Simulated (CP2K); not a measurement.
Consider maleic anhydride at its PBE geometry (Å).

```xyz
9

O     2.4721    0.3220    0.1985
C     1.2697    0.2504    0.1194
O     0.4233    1.3752    0.2840
C    -0.9118    0.9203    0.1197
O    -1.8683    1.6531    0.1989
C    -0.8665   -0.5415   -0.1505
C     0.4143   -0.9343   -0.1508
H    -1.7698   -1.1232   -0.3097
H     0.8369   -1.9221   -0.3097
```

Method: CP2K XAS_TDP, all-electron GAPW, PBEh(45%), aug-cc-pVDZ, TDA, GW2X-corrected core level, no relativity.

Predict the bright core excitations at the O K edge.

Leading lines: O1 531.26 eV and O3 536.06 eV. The leading line of an atom is its first one with 35 % of the strongest within 2.5 eV of its lowest line over the strength cut. Core ionisation energies at this level: O1 538.91 and O3 539.88 eV.

The first six lines of each atom with a strength over 0.0015:

| atom | energy (eV) | states | strength, one atom | above the computed threshold |
| --- | --- | --- | --- | --- |
| O1 (bonded to C), 2 alike | 531.26 | 1 | 0.0380 |  |
|  | 536.40 | 1 | 0.0054 |  |
|  | 538.03 | 1 | 0.0041 |  |
|  | 538.88 | 1 | 0.0038 |  |
|  | 539.12 | 1 | 0.0032 | yes |
|  | 540.14 | 1 | 0.0016 | yes |
| O3 (bonded to 2 C) | 536.06 | 1 | 0.0253 |  |
|  | 537.59 | 1 | 0.0095 |  |
|  | 538.31 | 1 | 0.0484 |  |
|  | 538.87 | 1 | 0.0036 |  |
|  | 539.20 | 1 | 0.0188 |  |
|  | 539.32 | 1 | 0.0039 |  |

Lines are vertical, at one geometry, with no vibrational structure. GW2X ionisation energies and lines can be off by 1 to 2 eV either way, and a good line position may hide errors that cancel. These values hold no scalar relativity, about 0.4 eV for O 1s. Rydberg lines, and the discretised continuum above threshold, depend on the basis and the box.

Measured cost: 18 s on 4 threads of Arm Neoverse V1, shared host (CP2K, core-level spectrum, PBEh(45%), all-electron, C4H2O3, 9 atoms, basis aug-cc-pVDZ).

[Banner, clock and machine lines of the logs are left out without a mark of their own.]

[Logs are printed without paths, hosts, clocks, repeated set-up lines and the standing remarks that a program may print on its own settings, such as how far it seeks lower states.]

[Hosts, paths, dates, database ids (printed as entryN), source tags and the programs' standing remarks are cut or masked in the printed files.]
